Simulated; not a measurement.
# Amorphous Se: valence band and core levels, part 5 of 6

Aim: make a small model of amorphous Se and see how disorder spreads its core levels and valence spectrum.

DFT, PBEsol, plane-wave PAW, scalar-relativistic; PAW set soft_1.

So far. Step 5 (Dynamics at 300 K): Beyond half the shortest lattice vector, 4.9 Å, g(r) counts periodic images.

## Step 7: Valence states

The base run gives the projected DOS, from which the spectra are built.

Contents of input.yaml:

```yaml
crystal:
  lattice:
    - [9.7079283383, 0.0, 0.0]
    - [0.0, 9.7079283383, 0.0]
    - [0.0, 0.0, 9.7079283383]
  atoms:
    - { symbol: Se, position: [0.3225678844, 0.4115572782, 0.7498876492] }
    - { symbol: Se, position: [0.1872320519, 0.8494086504, 0.6950279745] }
    - { symbol: Se, position: [0.1944547373, 0.3213747979, 0.3895000183] }
    - { symbol: Se, position: [0.5840863725, 0.4033067778, 0.2739545697] }
    - { symbol: Se, position: [0.3330807891, 0.7187321917, 0.2689640426] }
    - { symbol: Se, position: [0.6451523673, 1.0193609856, 0.5857202441] }
    - { symbol: Se, position: [0.437309568, 0.2297558539, 0.1603315123] }
    - { symbol: Se, position: [0.5021371864, 0.8854372308, 0.3603948824] }
    - { symbol: Se, position: [0.8856899864, 0.0323733184, 0.167187747] }
    - { symbol: Se, position: [0.2077828431, 1.0486121845, 0.5522892179] }
    - { symbol: Se, position: [0.9540338766, 0.7495347441, 0.4687983403] }
    - { symbol: Se, position: [0.7891749859, 0.4348421788, 0.9269975277] }
    - { symbol: Se, position: [0.8751972364, 0.6267359088, 0.6654486433] }
    - { symbol: Se, position: [0.4649366855, 0.5680840085, 0.1371478313] }
    - { symbol: Se, position: [0.2141339222, 1.101734576, 0.9754051499] }
    - { symbol: Se, position: [0.2894107241, 0.5015005798, 0.5265356252] }
    - { symbol: Se, position: [0.0060333219, 0.1657413741, 0.6532917722] }
    - { symbol: Se, position: [-0.0107482195, 0.573042371, 0.2892594181] }
    - { symbol: Se, position: [0.5570122306, 1.0209972103, 0.1624034778] }
    - { symbol: Se, position: [0.1748672906, 0.543415751, -0.109460616] }
    - { symbol: Se, position: [0.7234288918, 0.241063348, 0.793509645] }
    - { symbol: Se, position: [1.1273811638, 0.0409644214, 0.1960670046] }
    - { symbol: Se, position: [0.7831676397, 0.6506733409, 0.1776037515] }
    - { symbol: Se, position: [0.8613150986, 0.9514907935, 0.6607105588] }
    - { symbol: Se, position: [0.9566406873, 0.3298289583, 0.4571193511] }
    - { symbol: Se, position: [0.3323030945, 0.9125874676, -0.1171510033] }
    - { symbol: Se, position: [0.6421587276, 0.5738093238, 0.627186802] }
    - { symbol: Se, position: [1.0180396308, 0.393572566, -0.001117932] }
    - { symbol: Se, position: [0.6524223745, 0.3356278866, 0.5714811195] }
    - { symbol: Se, position: [0.8540354107, 0.831633932, 0.0336102132] }
kpoints:
  mp_grid: { grid: [2, 2, 2] }
scf:
  occupations: { method: fermi_dirac, width: 0.03 }
  n_extra_bands: 44
hamiltonian:
  xc: pbesol
  pseudopotentials: { kind: paw, paw: { folder: soft_1 }, xc_functional: pbe }
output:
  forces: true
  stress: true
  dos:
    projected:
      site_lists:
        Se: [0, 1, 2, 3, 4, 5, 6, 7, 8, 9, 10, 11, 12, 13, 14, 15, 16, 17, 18, 19, 20, 21, 22, 23, 24, 25, 26, 27, 28, 29]
    de: 0.05
    e_range: [-30, 12]
    method: { smearing: { sigma: 0.15, scheme: gaussian } }
  write_density: true
  write_potential: true
  elf: true
  volumetric_format: npy
```

The run is started by

```bash
dft run input.yaml --threads 8 --pin off --max-ram 23552MiB --backend cpu --events-out ev --progress --plain --runs-dir out
```

Numbers of over 12 decimals in the logs are rounded to 6 here.

Output:

```text
[...]
Crystal: 30 atoms, lattice volume = 914.913 Å³
Basis set: ecut = 420 eV, 17845 PW (Γ), exchange–correlation on 144×144×144 points (8 copies of the dense FFT grid, shifted against one another)
Bands: 284, of which v1, the nominal top of the filled ones, is band 240 counted from 1 (239 counted from 0)
Symmetry: 1 space group operations
[...]
k-points: 8
[...]
SCF iter   1: F=—  HF=-162724.174962 eV  |F-HF|=—  |Δ(HF+E_count)|=         —  Δρ=2.65e-2  dr2=5.15e0  ethr=3.10e-3  ⟨swp⟩=6.0  Hψ=8192  notcnv=0
[...]
SCF iter  12: F=-162722.823462 eV  HF=-162722.823462 eV  |F-HF|=3.99e-8  |Δ(HF+E_count)|=   2.69e-7  Δρ=1.12e-6  dr2=2.73e-8  ethr=2.08e-11  ⟨swp⟩=15.5  Hψ=18580  notcnv=0
SCF 1 converged in 12 iterations: F = -162722.823462 eV  dr2 = 2.73e-8
[...]
SCF converged after 12 iterations
Free energy (F): -162722.823462 eV
[...]
Internal energy: -162722.823461 eV  (E = F + TS)
E sigma→0 (E₀):  -162722.823461 eV
Entropy (-TS):   -0.000002 eV (-0.000 meV/atom)
Fermi energy:    5.638259 eV
[...]
--- Forces (eV/Å), atoms counted from 1 ---
  atom   1  Se    -0.00969533     0.00193956     0.00079297
  atom   2  Se     0.00287464     0.01014917    -0.00295562
  atom   3  Se    -0.00824093    -0.01110187     0.01743484
  atom   4  Se    -0.01025993    -0.00560038    -0.00548112
  atom   5  Se     0.00321681    -0.01291601    -0.00984410
  atom   6  Se    -0.01174740     0.00572223    -0.01098012
  atom   7  Se     0.00524838     0.00737832    -0.00392067
  atom   8  Se    -0.00262937     0.01657288     0.00932978
  atom   9  Se     0.01364595     0.00497665     0.00533543
  atom  10  Se    -0.01085704    -0.00575668     0.00368067
  atom  11  Se     0.00356124    -0.00797435     0.00507794
  atom  12  Se     0.00563367     0.00196486     0.00854241
  atom  13  Se     0.01524252     0.01298707     0.00080905
  atom  14  Se    -0.00062784     0.00061672     0.00352584
  atom  15  Se     0.00428601    -0.00550621    -0.01450439
  atom  16  Se     0.00495537     0.01560828     0.00167130
  atom  17  Se    -0.00049627    -0.00824131     0.00095356
  atom  18  Se    -0.00179543     0.00851389     0.00151962
  atom  19  Se     0.00089205    -0.00492551    -0.00097866
  atom  20  Se     0.00558762    -0.00990572    -0.00570855
  atom  21  Se     0.00455033     0.01295940     0.00146430
  atom  22  Se    -0.00673453    -0.00698533     0.01244582
  atom  23  Se    -0.00049604     0.00431177    -0.02719058
  atom  24  Se     0.02775310    -0.01325537     0.00320939
  atom  25  Se     0.00300414     0.01482269    -0.01279218
  atom  26  Se    -0.00235753     0.00175344     0.00879945
  atom  27  Se     0.00013322    -0.02043247    -0.00088844
  atom  28  Se    -0.01385717     0.00674931     0.00101439
  atom  29  Se    -0.01390513    -0.00022018    -0.00462661
  atom  30  Se    -0.00688682    -0.01419442     0.01425610
  max |Σ_I F_I| component: 1.04e-5 eV/Å
--- Stress (GPa, compression-positive) ---
       -0.122530       0.056124       0.067816
        0.056124      -0.370905       0.278460
        0.067816       0.278460      -0.245391
  P = ⅓ Tr σ = -0.2463 GPa (-2.463 kbar)
--- Band table (eV; the first three rows and the last of 8) ---
  k-point 0: bands = [... 236 lower, 4.6204, 4.8803, 4.9885, 5.0568, 6.0115, 6.2374, 6.2803, 6.3668, ... 40 higher]
  k-point 1: bands = [... 236 lower, 4.5925, 4.7713, 4.8308, 4.9494, 6.0477, 6.1482, 6.2734, 6.4558, ... 40 higher]
  k-point 2: bands = [... 236 lower, 4.6416, 4.7452, 4.9796, 5.0099, 6.1599, 6.2974, 6.3858, 6.4652, ... 40 higher]
  k-point 7: bands = [... 236 lower, 4.6417, 4.7042, 4.7602, 5.1463, 6.1053, 6.1905, 6.3214, 6.4090, ... 40 higher]
```

It took 32 s on 8 threads of AMD EPYC 7B13 (Zen 3), shared host; peak memory 7.8 GiB; 4.1 min of CPU time.

A gap read on the k-mesh alone can miss the band edges.

This step gave:

| Quantity | Value |
| --- | --- |
| pressure | -0.2463 GPa |
| gap on the k-mesh | 0.7262 eV |
| zero of energy | valence-band maximum |
| share of occupied states in no projected shell | 0.0079 of the occupied states in the window |

The DOS has structure finer than the step of the table below, so its rows give means over 1 eV, whole bins alone (the curve runs from -17.9 to 6.18 eV). Peaks (eV: height): total -4.0: 25.4, -1.1: 27.3, 1.4: 24.7, 1.9: 25.3; Se 4p -4.0: 23.6, -1.1: 26.2, 1.4: 22.1, 2.7: 22.8; Se 4s -15.4: 18.2, -14.3: 11.8, -13.3: 11.1, -10.5: 16.1; Se 3d -4.4: 0.0101, -2.0: 0.0136, 1.4: 0.0177, 2.6: 0.0211.

The DOS by E, zero at the valence-band maximum; means over each step; values in states/eV/cell:

```tsv
E (eV)	total	Se 4p	Se 4s	Se 3d
-17	0	0	0	0
-16	6.04	0.582	5.44	0.00117
-15	13.2	1.58	11.6	0.00404
-14	9.25	1.28	7.94	0.00431
-13	7.67	1.15	6.50	0.00415
-12	8.69	1.31	7.35	0.00447
-11	11.2	1.42	9.73	0.00437
-10	3.98	0.413	3.56	0.00131
-9	0	0	0	0
-8	0	0	0	0
-7	1.3e-4	1.3e-4	0	5.2e-8
-6	10.9	10.5	0.290	0.00451
-5	20.6	19.5	0.934	0.00861
-4	22.6	21.0	1.47	0.00889
-3	13.0	12.1	0.820	0.00606
-2	23.8	22.6	0.822	0.0124
-1	24.6	23.6	0.658	0.0105
0	4.49	4.30	0.111	0.00195
1	15.5	13.9	0.929	0.0112
2	23.6	21.2	1.03	0.0183
3	20.1	18.2	0.516	0.0166
4	0.742	0.671	0.0167	5.5e-4
5	4.19	0.178	0.00672	1.8e-4
```

This run's widths, added to any smearing of the DOS itself: Gaussian 0.1 eV, Lorentzian 0.2 eV plus 0.08 an eV of depth. Intensity against binding energy, zero at the valence-band maximum; values in % of the maximum within 13 eV:

```tsv
binding energy (eV)	21.2 eV	150 eV	250 eV	1486.7 eV	5414.7 eV
-1	2.98	3.60	3.40	3.40	3.13
0	18.4	18.9	18.8	18.8	15.4
1	97.1	96.4	96.6	96.7	77.1
2	90.3	92.1	91.5	91.4	74.5
3	50.8	55.7	54.1	54.1	46.7
4	80.5	88.6	85.8	85.9	74.4
5	70.9	75.4	73.9	73.9	62.3
6	39.7	42.2	41.4	41.4	34.9
7	6.62	10.5	9.26	9.28	9.96
8	2.72	8.97	6.96	6.98	9.61
9	1.57	14.2	10.1	10.1	16.2
10	1.17	44.9	30.7	30.8	53.0
11	-	83.2	56.7	57.0	98.5
12	-	75.2	51.4	51.6	88.8
13	-	72.2	49.3	49.5	85.3
14	-	80.7	55.0	55.2	95.5
15	-	87.2	59.2	59.5	104
16	-	54.7	37.0	37.3	65.1
17	-	18.6	12.7	12.7	22.1
```

Maxima picked by a test of local sharpness, so broad peaks and shoulders can be missing; peaks within 0.45 eV of a curve's cut are left out. Valence peaks, by row:

```tsv
photon energy (eV)	binding energy (eV)	height (% of the maximum within 13 eV)	main shell	its share (%)
21.2	4.097	81.01	Se 4p	100
21.2	1.197	100	Se 4p	100
150	15	87.22	Se 4s	94.75
150	10.8	84.44	Se 4s	94.04
150	4.047	88.84	Se 4p	82.3
150	1.247	100	Se 4p	90.29
250	14.95	59.18	Se 4s	91.97
250	10.8	57.51	Se 4s	90.98
250	4.047	86.13	Se 4p	87.68
250	1.247	100	Se 4p	93.27
1487	15	59.48	Se 4s	92.36
1487	10.8	57.77	Se 4s	91.38
1487	4.047	86.24	Se 4p	88.29
1487	1.247	100	Se 4p	94.03
5415	15	103.6	Se 4s	96.78
5415	10.8	100	Se 4s	96.34
5415	4.047	74.59	Se 4p	75.55
5415	1.297	80.28	Se 4p	86.54
```

Shapes are the site's partial DOS without matrix elements, which overweights lines from ligand s bands. The intensity by emission energy less the core level's binding energy, zero at the valence-band maximum; read off at these points; values in % of the unpolarised maximum:

```tsv
emission energy less the core level's binding energy (eV)	Se K-beta valence	Se K-beta valence, E along x	Se K-beta valence, E along y	Se K-beta valence, E along z	Se L3-N1
-17.0	4.17	4.17	4.34	4.01	33.0
-16.0	5.91	5.90	6.20	5.63	68.3
-15.0	7.67	7.65	8.10	7.26	97.7
-14.0	8.83	8.78	9.31	8.40	98.1
-13.0	9.62	9.54	10.1	9.26	92.0
-12.0	10.4	10.3	10.8	10.1	91.9
-11.0	11.1	11.0	11.5	10.8	91.4
-10.0	11.8	11.7	12.1	11.5	59.6
-9.0	13.9	13.8	14.3	13.7	26.3
-8.0	19.8	19.6	20.5	19.4	14.5
-7.0	33.3	32.9	34.6	32.4	10.5
-6.0	58.4	57.9	60.5	56.9	11.3
-5.0	82.9	82.4	83.9	82.4	15.4
-4.0	93.1	93.3	91.3	94.8	18.2
-3.0	94.6	96.2	90.0	97.5	14.9
-2.0	99.8	101	94.1	104	12.9
-1.8	99.9	101	93.8	105	12.6
-1.0	89.5	91.3	82.4	94.6	10.2
0.0	55.5	56.9	49.8	59.8	5.04
1.0	28.6	29.2	25.8	30.8	2.59
```

Shapes are the site's partial DOS without matrix elements, which overweights lines from ligand s bands. Emission peaks, by row:

```tsv
line	energy (eV)	height (%)
Se K-beta valence	-1.897	100
Se K-beta valence, E along x	-1.897	101.2
Se K-beta valence, E along y	-3.997	91.28
Se K-beta valence, E along y	-1.947	94.11
Se K-beta valence, E along z	-1.847	104.8
Se L3-N1	-14.55	100
Se L3-N1	-11.4	92.96
Se L3-N1	-3.997	18.23
```

ELF in the ac plane at fractional y = 0.032, with atoms of Se within 0.2 Å of it. It is the smooth field of the valence electrons, not physical close to the nuclei.

Values, 13 rows by 16 columns, each cell a mean:
```
0.07 0.59 0.78 0.67 0.67 0.49 0.28 0.11 0.05 0.06 0.02 0.01 0.02 0.06 0.08 0.04
0.04 0.31 0.53 0.52 0.54 0.64 0.70 0.46 0.06 0.01 0.01 0.01 0.02 0.04 0.04 0.02
0.06 0.04 0.06 0.10 0.26 0.55 0.66 0.30 0.04 0.09 0.08 0.05 0.14 0.41 0.40 0.15
0.22 0.10 0.14 0.21 0.15 0.09 0.09 0.04 0.34 0.68 0.60 0.32 0.43 0.70 0.66 0.40
0.33 0.29 0.47 0.64 0.71 0.46 0.07 0.11 0.68 0.82 0.62 0.58 0.60 0.61 0.65 0.54
0.22 0.52 0.59 0.30 0.72 0.71 0.15 0.08 0.51 0.64 0.35 0.60 0.57 0.49 0.50 0.33
0.10 0.63 0.85 0.74 0.76 0.47 0.08 0.10 0.23 0.64 0.82 0.78 0.41 0.14 0.11 0.05
0.03 0.23 0.50 0.58 0.41 0.10 0.22 0.45 0.27 0.21 0.36 0.34 0.10 0.02 0.02 0.01
0.12 0.31 0.40 0.26 0.06 0.03 0.20 0.38 0.35 0.24 0.12 0.03 0.12 0.47 0.53 0.24
0.48 0.62 0.69 0.77 0.32 0.03 0.11 0.37 0.58 0.70 0.68 0.20 0.48 0.87 0.84 0.62
0.68 0.44 0.33 0.67 0.31 0.04 0.28 0.64 0.40 0.48 0.85 0.37 0.53 0.62 0.30 0.62
0.49 0.53 0.64 0.58 0.31 0.11 0.24 0.72 0.70 0.68 0.78 0.27 0.40 0.70 0.64 0.66
0.11 0.35 0.65 0.61 0.60 0.36 0.09 0.29 0.60 0.63 0.38 0.06 0.16 0.50 0.63 0.40
```
Columns run along a (9.7 Å), rows up along c (9.7 Å). Atoms in or near the plane, at fractional coordinates: Se at (0.65, 0.59), Se at (0.89, 0.17), Se at (0.21, 0.55), Se at (0.56, 0.16), Se at (0.13, 0.20).

Electrostatic potential energy in the ac plane at fractional y = 0.032, with atoms of Se within 0.2 Å of it. With pseudopotentials it is smooth inside the atoms' cores, unlike the true potential.

Values in eV, 13 rows by 16 columns, each cell a mean:
```
 10   8  -4 -14  -9   3   7   9  10  10  10  10  10  10  10  10
 10   9   6   2   2   3   7  10  10  10  10  10  10  10  10  10
  9   9   9   8   8   8   9  10  11  11  10  10   9   9   8   9
  7   8   8   8   9  10  10  11  10   8   6   7   5  -3  -2   4
  5   5  -2  -7   0   8  10  10   6  -6  -5  -8   0 -11 -10   2
  7   3 -10   6  -9   4  10   9   3  -8   6  -9   3   3   4   7
  9   7  -6  -6  -6   6  10   9   7   0  -4   2   9  10  10  10
 10   9   8   6   8   9  10   9   8   9   9  10  11  10  10  10
  8   6   6   8   9  10  10   8   7   8  10  10  10  10   9   9
  1  -9  -7  -3   8  10   9   5  -4  -4   5   9   7  -2  -5   0
 -5  -4   5  -9   6   9   8  -4  -2   1  -6   7   0  -6   7 -11
  4  -5  -7  -1   6   9   9   0  -8  -7  -2   8   4  -8  -6  -6
  9   7  -2 -10  -3   7   9   8   6   5   8   9   9   7   6   8
```
Columns run along a (9.7 Å; values clipped at the 3rd and 97th percentile), rows up along c (9.7 Å). Atoms in or near the plane, at fractional coordinates: Se at (0.65, 0.59), Se at (0.89, 0.17), Se at (0.21, 0.55), Se at (0.56, 0.16), Se at (0.13, 0.20).

Valence density in the ac plane at fractional y = 0.032, with atoms of Se within 0.2 Å of it. It is the smooth field of the valence electrons, not physical close to the nuclei.

Ten steps, logarithmic in the rise over the least value, from '_' (0 e/Å³) to '@' (35 e/Å³), each cell a mean:
```
______..::----::....__________________________________
______....::::::....__________________________________
________..............________________________________
______________........________________________________
______________________________________________________
____________________________________________......____
__________________________________..______....::......
..______......________________..::::::......::::::....
..__....::::::....__________..::==**++::....::::::....
____..::==##**--..__________..::**@@%%==::............
____..::++@@%%==::__________..::++%%##--....__________
____..::==##**--..____________..::----::..____________
______..::::::....______________........______________
________......________________________________________
______________________________________________________
______________________________________________________
____........________________....______________________
....--==--::..____________....::....________..::::....
..::**@@%%--..__________..::==++--::..____..--++**--::
::::**@@%%--..__________..==%%@@**::..____..==@@@@**::
..::--====::..__________..--##@@++::..____..--##%%++::
......::::....__________..::--==::..______..::----::..
______....::....__________........__________........__
______..::::::::..____________________________________
```
Columns run along a (9.7 Å), rows up along c (9.7 Å). Atoms in or near the plane, at fractional coordinates: Se at (0.65, 0.59), Se at (0.89, 0.17), Se at (0.21, 0.55), Se at (0.56, 0.16), Se at (0.13, 0.20).

The spectra weight each projected shell by its atomic cross section (Dirac–Hartree–Slater) and angular factor, for linear light with the analyser at 10° from the polarisation. Broadening, on top of any smearing of the DOS itself: a Gaussian of 0.1 eV and a Lorentzian of 0.2 eV plus 0.08 times the binding energy (full widths), Fermi edge at 300 K. Curves are cut 10 eV under the photon energy, above any shell that the free atom's threshold puts out of reach, or at the lower edge of the window: 10.3 eV at 21.2 eV, 17.9 eV at 150 eV, 17.9 eV at 250 eV, 17.9 eV at 1486.7 eV and 17.9 eV at 5414.7 eV. Dipole terms alone, which is rough above 3 keV; no background, satellites or final-state effects.

Share of each shell in the spectrum's area (%), by photon energy:

```tsv
shell	21.2 eV	150 eV	250 eV	1486.7 eV	5414.7 eV
Se 4s	0.0	56.5	45.3	45.6	67.4
Se 4p	100.0	42.9	54.0	54.3	32.6
```

Cross sections used, in Mb an electron:

```tsv
shell	21.2 eV	150 eV	250 eV	1486.7 eV	5414.7 eV
Se 4s	-	0.040	0.020	0.0011	8.1e-5
Se 4p	2.0	0.021	0.014	6.9e-4	2.4e-5
```

The largest force component on a free atom is 0.028 eV/Å, so the atoms are at rest for these settings too.

(Part 5 of 6 ends here.)

[Logs are printed without paths, hosts, clocks, repeated set-up lines and the standing remarks that a program may print on its own settings, such as how far it seeks lower states.]

[Hosts, paths, dates, database ids (printed as entryN), source tags and the programs' standing remarks are cut or masked in the printed files.]

[Maps of the electrostatic potential energy from the program leave out the sawtooth potential of an applied field or a dipole correction, so their vacuum need not be flat; work functions include it.]
